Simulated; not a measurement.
## One crystal, many levels of theory: AsP (puckered monolayer)

Aim: the gap of AsP (puckered monolayer) at several levels of theory on one structure, with the time that each takes.

Program: an electronic-structure code. Level of theory: density functionals, hybrids and G0W0, plane waves, PAW. Results are calculated unless marked as measured.

## (1) The starting structure

The cell holds 4 atoms: 2 P and 2 As. Cell: a = 4.368 Å, b = 3.507 Å, c = 28.000 Å, α = 90.0°, β = 90.0°, γ = 90.0°. Vacuum lies along c.

The structure was relaxed with PBEsol. The runs that relaxed it are not among those shown. The Coulomb interaction is cut off across the vacuum.

## (2) PBEsol on the 4×6×1 mesh

Levels along a band path, at the cheap level, show where the edges lie and whether the meshes to come will hold them.

This step: DFT, PBEsol, plane waves, PAW; PAW set soft_1.

input.yaml reads:

```yaml
crystal:
  lattice:
    - [4.3684249849, 0.0, 0.0]
    - [0.0, 3.5070573248, 0.0]
    - [0.0, 0.0, 28.0]
  atoms:
    - { symbol: P, position: [0.0561186001, 0.0, 0.5382768935] }
    - { symbol: As, position: [0.4195760041, 0.5, 0.5427027093] }
    - { symbol: As, position: [0.5804239959, 0.5, 0.4572972907] }
    - { symbol: P, position: [0.9438813999, 0.0, 0.4617231065] }
  periodic: [true, true, false]
kpoints:
  mp_grid: { grid: [4, 6, 1] }
  band_path:
    path: [[0, 0, 0], [0.5, 0, 0], [0.5, 0.5, 0], [0, 0.5, 0], [0, 0, 0]]
    npoints: 10
hamiltonian:
  xc: pbesol
  pseudopotentials: { kind: paw, paw: { folder: soft_1 }, xc_functional: pbe }
scf:
  occupations: { method: fermi_dirac, width: 0.02 }
  n_extra_bands: 5
output:
  eigenvalues: true
  write_density: true
  write_potential: true
  elf: true
  volumetric_format: npy
```

Launch:

```
dft run input.yaml --threads 4 --pin off --max-ram 17510MiB --backend cpu --events-out ev --progress --plain --runs-dir out
```

Numbers of over 12 decimals in the logs are rounded to 6 here.

What it wrote:

```text
scf.n_extra_bands = 5 over 20 filled bands (N_el = 40.0): the run solves 25 bands
Engine: dft, aarch64-unknown-linux-gnu
Pseudopotentials: kind: paw
Pseudopotential: P, paw, valence charge 5, recommended cutoff 420 eV (normal), soft_1/P.paw
Pseudopotential: As, paw, valence charge 15, recommended cutoff 420 eV (normal), soft_1/As.paw
Functional definition: PBEsol
  exchange = pbesol_x
  correlation = pbesol_c
Crystal: 4 atoms, lattice volume = 428.969 Å³
Basis set: ecut = 420 eV, 8397 PW (Γ)
Bands: 25, of which v1, the nominal top of the filled ones, is band 20 counted from 1 (19 counted from 0)
Symmetry: 4 space group operations
Space group: P2/m (ITA 10), of the structure as read, at distance tolerance 7.5e-5 Å
k-points: 12 of 24
Non-local potential: P, projectors of the file, l = 0: 2, l = 1: 2, l = 2: 1
Non-local potential: As, projectors of the file, l = 0: 2, l = 1: 2, l = 2: 3, l = 3: 1
PAW form: soft (Blöchl's): semilocal exchange-correlation on the pseudo side does not see the compensation charge
PAW frozen core: P, regenerated for the run's functional, and the local potential with it (the file was generated under x = pbe(κ = 0.804, μ = 0.219515), c = pbe(β = 0.066725))
PAW frozen core: As, regenerated for the run's functional, and the local potential with it (the file was generated under x = pbe(κ = 0.804, μ = 0.219515), c = pbe(β = 0.066725))
PAW one-centre angular grid: P, 110 points (default); XC on 64 Gauss nodes
PAW one-centre angular grid: As, 590 points (default); XC on 64 Gauss nodes
Initial density: superposition of atomic densities (neutral atoms: chi_scale 0, normalization atom)
Initial wavefunctions: pseudopotential atomic-orbital guess
Functional: x = pbesol(κ = 0.804, μ = 0.123457), c = pbesol(β = 0.046)
iter 1 solved again at ethr=2.11e-3 eV; its pass at ethr=3.10e-3 eV (dr2=8.43e-1 eV) is discarded
SCF iter   1: F=—  HF=-11105.913984 eV  |F-HF|=—  |Δ(HF+E_count)|=         —  Δρ=1.48e-2  dr2=8.42e-1  ethr=2.11e-3  ⟨swp⟩=1.2  Hψ=2777  notcnv=0
preconditioner: auto → Resta (q_TF=auto, 1.837 Å⁻¹)  ε∞=1.8  [insulator: Δε(μ)=0.890 eV  Ē_g=9.015 eV  σ=0.020 eV  W_gap=1.00  n_scr=44 (ndim 8)  ℏωp=8.0 eV  f_vac=0.755  D(μ)=0.00/eV (n_scr^D=0)  ε∞_Penn≈1.8  vacuum switching on, ρ_ref=5.9e-3 e/Å³]
SCF iter   2: F=—  HF=-11105.727053 eV  |F-HF|=—  |Δ(HF+E_count)|=   1.87e-1  Δρ=7.38e-3  dr2=1.65e-1  ethr=2.10e-3  ⟨swp⟩=3.1  Hψ=518  notcnv=0
SCF iter   3: F=—  HF=-11105.697297 eV  |F-HF|=—  |Δ(HF+E_count)|=   2.98e-2  Δρ=2.13e-3  dr2=3.53e-2  ethr=4.12e-4  ⟨swp⟩=3.3  Hψ=582  notcnv=0  defer=4
SCF iter   4: F=—  HF=-11105.689217 eV  |F-HF|=—  |Δ(HF+E_count)|=   8.08e-3  Δρ=3.79e-4  dr2=4.54e-4  ethr=8.82e-5  ⟨swp⟩=3.8  Hψ=564  notcnv=0  defer=5
SCF iter   5: F=—  HF=-11105.689655 eV  |F-HF|=—  |Δ(HF+E_count)|=   4.39e-4  Δρ=8.74e-5  dr2=6.85e-5  ethr=1.13e-6  ⟨swp⟩=3.3  Hψ=715  notcnv=0  defer=6
SCF iter   6: F=—  HF=-11105.689674 eV  |F-HF|=—  |Δ(HF+E_count)|=   1.87e-5  Δρ=3.44e-5  dr2=1.19e-5  ethr=1.71e-7  ⟨swp⟩=2.8  Hψ=586  notcnv=0  defer=6
SCF iter   7: F=—  HF=-11105.689673 eV  |F-HF|=—  |Δ(HF+E_count)|=   9.27e-7  Δρ=1.17e-5  dr2=1.24e-6  ethr=2.98e-8  ⟨swp⟩=3.1  Hψ=486  notcnv=0  defer=6
SCF iter   8: F=—  HF=-11105.689673 eV  |F-HF|=—  |Δ(HF+E_count)|=   1.90e-7  Δρ=2.90e-6  dr2=1.02e-7  ethr=3.11e-9  ⟨swp⟩=2.6  Hψ=551  notcnv=0  defer=6
SCF iter   9: F=-11105.689673 eV  HF=-11105.689673 eV  |F-HF|=1.97e-9  |Δ(HF+E_count)|=   4.23e-9  Δρ=5.96e-7  dr2=2.85e-9  ethr=2.50e-10  ⟨swp⟩=10.2  Hψ=1043  notcnv=0
SCF 1 converged in 9 iterations: F = -11105.689673 eV  dr2 = 2.85e-9
[...]
NSCF: frozen V_eff on 41 k-points
WARN: The output density's exchange-correlation potential varies sharply where the density is thin. Do not read a vacuum level from v_tot or v_xc, or from such a field of the output density. On a cell that repeats whose density bears no net charge and no dipole along the vacuum's axis use v_es (v_loc + v_h of the components); under efield.dipole_correction with no amplitude use v_es + v_field, which holds any externa [...]
SCF converged after 9 iterations
Free energy (F): -11105.689673 eV
Harris-Foulkes:  -11105.689673 eV  (|F-HF|=1.97e-9)
Internal energy: -11105.689673 eV  (E = F + TS)
E sigma→0 (E₀):  -11105.689673 eV
Fermi energy:    -4.346584 eV
--- Per-component energies (eV) ---
  E_band       = -1021.642122
  E_kinetic    = 329.121403
  E_local      = -57041.170731  (includes V_loc(G=0)·N_el)
  E_nonlocal   = -717.524116
  E_hartree    = 28458.694730
  E_xc         = -282.445209
  E_vxc        = -267.020792  (∫ρ·V_xc dr)
  E_paw        = -5028.892285  (= ΣΔE_a)
  E_vpaw       = -242.431275  (= ΣTr[D̂ρ^β])
  E_aug_tail   = -0.000013  (compensation charges beyond the density's cutoff)
  E_ewald      = 23174.501495
  E_core_change = 2.025053  (= ΣΔE_core)
  E_smearing   = -0.000000  (= −TS)
  E_closure    = -0.000000  (closes the sum)
  Σ components = -11105.689673   (vs F -11105.689673, Δ=0.00e0)
--- Band table (eV; the first three rows and the last of 12) ---
  k-point 0: bands = [... 16 lower, -7.9925, -6.5487, -6.1394, -4.6804, -4.0128, -2.9903, -2.0335, -1.2113, ... 1 higher]
  k-point 1: bands = [... 16 lower, -8.7569, -6.8574, -6.3666, -4.9538, -3.7211, -2.5492, -1.2230 (-1.2230°), -1.0582, ... 1 higher]
  k-point 2: bands = [... 16 lower, -8.0338, -6.9527, -6.4252, -5.6637, -3.7714, -2.9299, -2.6789, -2.0514, ... 1 higher]
  k-point 11: bands = [... 16 lower, -9.3763, -8.9957, -6.3300, -6.1176, -2.3327, -1.8903, -0.0436, 0.0505, ... 1 higher]
  ° read free of the cell's end (the report's vacuum.weakly_bound_levels)
```

It took 5.7 s on 4 threads of Arm Neoverse V1, shared host; peak memory 0.74 GiB.

This step gave:

| Item | Value |
| --- | --- |
| filled bands | 20 |
| gap | 0.3987 eV |
| valence top at | k = (0.350, 0.000, 0.000) |
| conduction bottom at | Γ |
| least direct gap | 0.6676 eV |
| cell height | 28 Å |
| thickness between outer atoms | 2.391 Å |
| ionisation potential (top face) | 4.411 eV |
| electron affinity (top face) | 4.013 eV |

The gap is indirect, with the least direct gap 0.27 eV higher.

## (3) PBEsol+SOC on the 6×8×1 mesh

The many-body steps leave out spin-orbit coupling, so its effect is taken from a two-component run, with twice the bands.

This step: DFT, PBEsol with spin-orbit coupling, plane waves, PAW; PAW set soft_1.

input.yaml, as its differences from that of step 2:

```diff
@@ -12,3 +12,3 @@
 kpoints:
-  mp_grid: { grid: [4, 6, 1] }
+  mp_grid: { grid: [6, 8, 1] }
   band_path:
@@ -18,11 +18,10 @@
   xc: pbesol
-  pseudopotentials: { kind: paw, paw: { folder: soft_1 }, xc_functional: pbe }
+  pseudopotentials: { kind: paw_fr, paw: { folder: soft_1 }, xc_functional: pbe }
 scf:
   occupations: { method: fermi_dirac, width: 0.02 }
-  n_extra_bands: 5
+  n_extra_bands: 10
+magnetization:
+  noncollinear: true
+  spin_orbit: true
 output:
   eigenvalues: true
-  write_density: true
-  write_potential: true
-  elf: true
-  volumetric_format: npy
```

What it wrote:

```text
[...]
non-collinear run that drives no moment, with spin-orbit: no starting moment large enough to seed its density (crystal.atoms[].spin), no starting occupations that ask for one, no magnetisation constraint and no magnetic field, so the semilocal B_xc is pinned to zero
Crystal: 4 atoms, lattice volume = 428.969 Å³
Basis set: ecut = 420 eV, 8397 PW (Γ)
Bands: 50, of which v1, the nominal top of the filled ones, is band 40 counted from 1 (39 counted from 0)
Symmetry: 4 space group operations + 4 with time reversal
[...]
k-points: 20 of 48
Projection manifold: j_resolved (fully-relativistic pseudo-atomic orbitals)
[...]
SCF iter   1: F=—  HF=-11106.154735 eV  |F-HF|=—  |Δ(HF+E_count)|=         —  Δρ=1.48e-2  dr2=8.38e-1  dr2_m=0.00e0 (ungated)  ethr=2.07e-3  |M|=0.00e0 ∫|m|=0.00e0 μB  |m|>n=0.0e0 m-floor=0.0e0 τ_xc=0.0e0  β_m=0.30  ⟨swp⟩=1.4  Hψ=4162  notcnv=0
[...]
site 1: m = (+0.0000, +0.0000, +0.0000) μB, |m| = 0.0000 μB  (R = 0.98 Å)
  site 2: m = (+0.0000, +0.0000, +0.0000) μB, |m| = 0.0000 μB  (R = 0.98 Å)
  site 3: m = (+0.0000, +0.0000, +0.0000) μB, |m| = 0.0000 μB  (R = 0.91 Å)
Free energy (F): -11105.930699 eV
[...]
Internal energy: -11105.930699 eV  (E = F + TS)
E sigma→0 (E₀):  -11105.930699 eV
Entropy (-TS):   -0.000000 eV (-0.000 meV/atom)
Fermi energy:    -4.239239 eV
[...]
--- Band table (eV; the first three rows and the last of 20) ---
  k-point 0: bands = [... 36 lower, -6.1468, -6.1468, -4.6882, -4.6882, -4.0256, -4.0256, -3.0035, -3.0035, ... 6 higher]
  k-point 1: bands = [... 36 lower, -6.4394, -6.4394, -4.8388, -4.8388, -3.8609, -3.8609, -2.2023, -2.2023, ... 6 higher]
  k-point 2: bands = [... 36 lower, -6.2784, -6.2784, -5.3065, -5.3065, -3.4115, -3.4115, -3.3245, -3.3245, ... 6 higher]
  k-point 19: bands = [... 36 lower, -6.3480, -6.3480, -6.1210, -6.1210, -2.3501, -2.3501, -1.9013, -1.9013, ... 6 higher]
  ° read free of the cell's end (the report's vacuum.weakly_bound_levels)
[key lines of the parts left out:]
SCF converged after 8 iterations
Magnetization: |M| = 0.0000 μB,  M = (+0.0000, +0.0000, +0.0000) μB
```

Run time: 69 s. Hardware: 4 threads; peak memory 1.7 GiB; 4.5 min of CPU time.

This step gave:

| Quantity | Value |
| --- | --- |
| filled bands | 40 |
| gap | 0.3970 eV |
| valence top at | k = (0.350, 0.000, 0.000) |
| conduction bottom at | Γ |
| least direct gap | 0.6625 eV |
| cell height | 28 Å |
| thickness between outer atoms | 2.391 Å |
| ionisation potential (top face) | 4.423 eV |
| electron affinity (top face) | 4.026 eV |

The gap is that of PBEsol.

## (4) r2SCAN on the 6×8×1 mesh

The meta-GGA depends on the orbitals through the kinetic-energy density, which usually opens the gap somewhat.

This step: DFT, r2SCAN, plane waves, PAW; PAW set soft_1.

input.yaml reads:

```yaml
crystal:
  lattice:
    - [4.3684249849, 0.0, 0.0]
    - [0.0, 3.5070573248, 0.0]
    - [0.0, 0.0, 28.0]
  atoms:
    - { symbol: P, position: [0.0561186001, 0.0, 0.5382768935] }
    - { symbol: As, position: [0.4195760041, 0.5, 0.5427027093] }
    - { symbol: As, position: [0.5804239959, 0.5, 0.4572972907] }
    - { symbol: P, position: [0.9438813999, 0.0, 0.4617231065] }
  periodic: [true, true, false]
kpoints:
  mp_grid: { grid: [6, 8, 1] }
  band_path:
    path:
      - [0.0, 0.0, 0.0]
      - [0.5, 0.0, 0.0]
      - [0.5, 0.5, 0.0]
      - [0.0, 0.5, 0.0]
      - [0.35, 0.0, 0.0]
    npoints: 1
hamiltonian:
  xc: r2scan
  pseudopotentials: { kind: paw, paw: { folder: soft_1 } }
scf:
  occupations: { method: fixed }
  n_extra_bands: 5
output:
  eigenvalues: true
  write_density: true
  write_potential: true
  elf: true
  volumetric_format: npy
```

What it wrote:

```text
[...]
Crystal: 4 atoms, lattice volume = 428.969 Å³
Basis set: ecut = 500 eV, 10869 PW (Γ), exchange–correlation on 128×108×864 points (64 copies of the dense FFT grid, shifted against one another)
Bands: 25, of which v1, the nominal top of the filled ones, is band 20 counted from 1 (19 counted from 0)
Symmetry: 4 space group operations
[...]
k-points: 20 of 48
[...]
k-point 1: bands = [... 16 lower, -8.8447, -6.9249, -6.6342, -4.9994, -3.7948, -2.0656, -1.4537 (-1.4537°), -1.1210, ... 1 higher]
  k-point 2: bands = [... 16 lower, -8.7234, -7.2717, -6.4906, -5.4698, -3.2902, -3.2132, -1.6530, -0.9142, ... 1 higher]
  k-point 19: bands = [... 16 lower, -9.7136, -9.3030, -6.5543, -6.3625, -2.2199, -1.6962, 0.1662, 0.2209, ... 1 higher]
  ° read free of the cell's end (the report's vacuum.weakly_bound_levels)
[key lines of the parts left out:]
SCF converged after 8 iterations
Free energy (F): -11247.171161 eV
Fermi energy:    -4.615220 eV
```

The job ended after 13 s (4 threads; peak memory 1.5 GiB; 49 s of CPU time).

Numbers from this step:

```yaml
gap: 0.6085 eV
valence_top_at: k = (0.350, 0.000, 0.000)
conduction_bottom_at: Γ
least_direct_gap: 0.8792 eV
ionisation_potential_top_face: 4.575 eV
electron_affinity_top_face: 3.967 eV
```

The gap stands +0.21 eV against PBEsol.

## (5) HSE06 on the 4×4×1 mesh

HSE06 mixes in a quarter of exact exchange at short range. Exchange couples all pairs of k points, which makes a full band path dear, so levels are read on the mesh and at chosen points.

This step: DFT, HSE06, plane waves, PAW; PAW set soft_1.

input.yaml, as its differences from that of step 4:

```diff
@@ -12,3 +12,3 @@
 kpoints:
-  mp_grid: { grid: [6, 8, 1] }
+  mp_grid: { grid: [4, 4, 1] }
   band_path:
@@ -22,3 +22,3 @@
 hamiltonian:
-  xc: r2scan
+  xc: hse06
   pseudopotentials: { kind: paw, paw: { folder: soft_1 } }
@@ -27,2 +27,3 @@
   n_extra_bands: 5
+  convergence: { dr2_threshold: 1.0e-10 }
 output:
```

What it wrote:

```text
[...]
davidson cushion auto → on  (no smearing: the cushion is to keep the highest requested band from converging to the state above it; pin scf.eigensolver.cushion to override)
Crystal: 4 atoms, lattice volume = 428.969 Å³
Basis set: ecut = 420 eV, 8397 PW (Γ)
Bands: 25, of which v1, the nominal top of the filled ones, is band 20 counted from 1 (19 counted from 0)
Symmetry: 4 space group operations
[...]
k-points: 9 of 16
[...]
k-point 0: bands = [... 16 lower, -8.6567, -7.0564, -6.6258, -5.0620, -3.7334, -2.5799, -1.5230, -0.6675, ... 1 higher]
  k-point 1: bands = [... 16 lower, -9.1678, -7.5441, -6.7701, -5.7132, -3.0312, -3.0052, -1.3815, -0.5808, ... 1 higher]
  k-point 2: bands = [... 16 lower, -7.9791, -7.4669, -7.4367, -6.7692, -3.0424, -2.9130, -2.7768, -2.6212, ... 1 higher]
  k-point 8: bands = [... 16 lower, -10.1324, -9.6848, -6.9097, -6.6090, -1.9326, -1.4401, 0.5595, 0.6909, ... 1 higher]
  the weakly bound empty levels are not read free of the cell's end (exact_exchange)
[key lines of the parts left out:]
Free energy (F): -11226.490677 eV
Fermi energy:    -5.062017 eV
```

The job ended after 98 s (4 threads; peak memory 6.5 GiB).

This step gave:

```yaml
gap: 0.9841 eV
valence_top_at: k = (0.350, 0.000, 0.000)
conduction_bottom_at: Γ
least_direct_gap: 1.329 eV
ionisation_potential_top_face: 4.717 eV
electron_affinity_top_face: 3.733 eV
```

The gap stands +0.59 eV against PBEsol.

## (6) PBE0 on the 4×4×1 mesh

PBE0 keeps its quarter of exact exchange at all distances, which suits crystals with ε∞ near 4 best.

This step: DFT, PBE0, plane waves, PAW; PAW set soft_1.

input.yaml, as its differences from that of step 5:

```diff
@@ -22,3 +22,3 @@
 hamiltonian:
-  xc: hse06
+  xc: pbe0
   pseudopotentials: { kind: paw, paw: { folder: soft_1 } }
@@ -27,8 +27,3 @@
   n_extra_bands: 5
-  convergence: { dr2_threshold: 1.0e-10 }
 output:
   eigenvalues: true
-  write_density: true
-  write_potential: true
-  elf: true
-  volumetric_format: npy
```

What it wrote:

```text
[...]
Crystal: 4 atoms, lattice volume = 428.969 Å³
Basis set: ecut = 420 eV, 8397 PW (Γ)
Bands: 25, of which v1, the nominal top of the filled ones, is band 20 counted from 1 (19 counted from 0)
Symmetry: 4 space group operations
[...]
k-points: 9 of 16
[...]
SCF iter   6: F=-11223.372213 eV  HF=-11223.372235 eV  |F-HF|=2.18e-5  |Δ(HF+E_count)|=   6.44e-7  Δρ=4.41e-5  dr2=2.49e-5  ethr=1.86e-7  ⟨swp⟩=4.2  Hψ=682  notcnv=0  defer=1
[...]
k-point 0: bands = [... 16 lower, -9.0399, -7.4429, -6.9844, -5.4047, -3.3903, -2.2243, -1.1570, -0.2897, ... 1 higher]
  k-point 1: bands = [... 16 lower, -9.5690, -7.8970, -7.1320, -6.0664, -2.6786, -2.6708, -1.0229, -0.2019, ... 1 higher]
  k-point 2: bands = [... 16 lower, -8.3455, -7.8210, -7.8155, -7.1324, -2.7003, -2.5707, -2.4367, -2.2828, ... 1 higher]
  k-point 8: bands = [... 16 lower, -10.5359, -10.0868, -7.2910, -6.9745, -1.5760, -1.0784, 0.9437, 1.0847, ... 1 higher]
  the weakly bound empty levels are not read free of the cell's end (exact_exchange)
[key lines of the parts left out:]
Free energy (F): -11226.767430 eV
Fermi energy:    -5.404710 eV
```

Run time: 89 s. Hardware: 4 threads; peak memory 6.5 GiB.

This step gave:

- gap: 1.581 eV
- valence top at: k = (0.350, 0.000, 0.000)
- conduction bottom at: Γ
- least direct gap: 2.014 eV
- ionisation potential (top face): 4.971 eV
- electron affinity (top face): 3.390 eV

The gap stands +1.18 eV against PBEsol.

[end of part 1 of 2]

[Paths, hosts, dates, memory and timing lines, banners, echoed tables and standing remarks are left out of the program output.]

[Logs are printed without paths, hosts, clocks, repeated set-up lines and the standing remarks that a program may print on its own settings, such as how far it seeks lower states.]

[Runs of the session that timed out or met a known fault of the program may be left out.]

[Cells called generated may have been cut or substituted from an entry of the Crystallography Open Database or the Materials Project.]

[Hosts, paths, dates, database ids (printed as entryN), source tags and the programs' standing remarks are cut or masked in the printed files.]
